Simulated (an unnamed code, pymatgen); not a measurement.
**TlCuAg2O4: diffraction from a script**

Wanted: positions, intensities and indices of the lines of TlCuAg2O4. A made-up structure: cell and coordinates come from a PBE relaxation of a made-up starting structure.

Library: pymatgen 2026.9.24; kinematic powder neutron diffraction, constant wavelength, bound coherent scattering lengths of natural elements, Lorentz factor 1/(sin² θ cos θ), nuclear scattering alone.

## Run 1: neutrons of λ = 1 Å

run.py:

```python
from pymatgen.analysis.diffraction.neutron import NDCalculator
from pymatgen.core import Lattice, Structure

s = Structure.from_spacegroup(
    "P2/m", Lattice.from_parameters(5.7682, 3.25704, 6.2757, 90, 115.7729, 90),
    ["Tl", "Ag", "Ag", "Cu", "O", "O"],
    [[0.5, 0.5, 0.5],
     [0.5, 0.5, 0],
     [0, 0, 0],
     [0, 0, 0.5],
     [0.9408, 0.5, 0.74164],
     [0.36441, 0, 0.68837]], tol=1e-3)
print(s.composition.formula, "|", len(s), "sites | density %.3f g/cm^3" % s.density)
calc = NDCalculator(wavelength=1)
pat = calc.get_pattern(s, two_theta_range=(2, 30))
rows = sorted(zip(pat.y, pat.x, pat.d_hkls, pat.hkls), key=lambda r: -r[0])[:25]
print("the strongest lines\n     I   2theta       d  hkl")
for i, tt, d, hkls in rows:
    print("%6.1f %8.3f %7.4f  " % (i, tt, d) + " ".join("(" + " ".join(map(str, h["hkl"])) + ")x%d" % h["multiplicity"] for h in hkls))
```

```console
$ python run.py
```

```text
Tl1 Cu1 Ag2 O4 | 8 sites | density 8.565 g/cm^3
the strongest lines
     I   2theta       d  hkl
 100.0   25.665  2.2512  (1 1 -2)x4
  31.6   22.199  2.5972  (2 0 0)x2
  11.0   10.152  5.6514  (0 0 1)x2
  10.3   21.014  2.7419  (1 1 -1)x4
   8.4   28.285  2.0463  (2 0 1)x2
   6.1   19.975  2.8830  (2 0 -1)x2
   5.6   20.879  2.7594  (1 1 0)x4
   4.8   25.329  2.2806  (1 1 1)x4
   4.4   29.091  1.9909  (2 0 -3)x2
   3.9   28.509  2.0306  (2 1 0)x4
   3.5   22.705  2.5400  (2 0 -2)x2
   2.5   27.224  2.1245  (1 0 2)x2
   2.2   20.384  2.8257  (0 0 2)x2
   2.0   18.010  3.1945  (1 0 1)x2
   0.8   26.784  2.1588  (2 1 -1)x4
   0.4   11.047  5.1944  (1 0 0)x2
   0.4   20.411  2.8219  (0 1 1)x4
   0.4   27.747  2.0852  (1 0 -3)x2
   0.2   27.096  2.1344  (0 1 2)x4
   0.1   28.911  2.0030  (2 1 -2)x4
   0.0   17.661  3.2570  (0 1 0)x2
   0.0   11.297  5.0801  (1 0 -1)x2
   0.0   18.473  3.1150  (1 0 -2)x2
```

Time and hardware: 1.4 s on 4 threads of Intel(R) Xeon(R) Platinum 8488C (Sapphire Rapids), with other jobs on the host, peak memory 0.19 GiB.

23 lines are printed; the strongest is 1 1 -2 at 25.66° (d = 2.251 Å).

**Reading.** The cell of run 1 is monoclinic, P2/m. In the true structure no condition holds for general hkl: the lattice is primitive. The space group sets no further condition on zones or rows. Absences alone leave P2, Pm and P2/m; intensities must choose among them.

[Logs are printed without paths, hosts, clocks, repeated set-up lines and the standing remarks that a program may print on its own settings, such as how far it seeks lower states.]

[A formula made up here can match a known compound.]
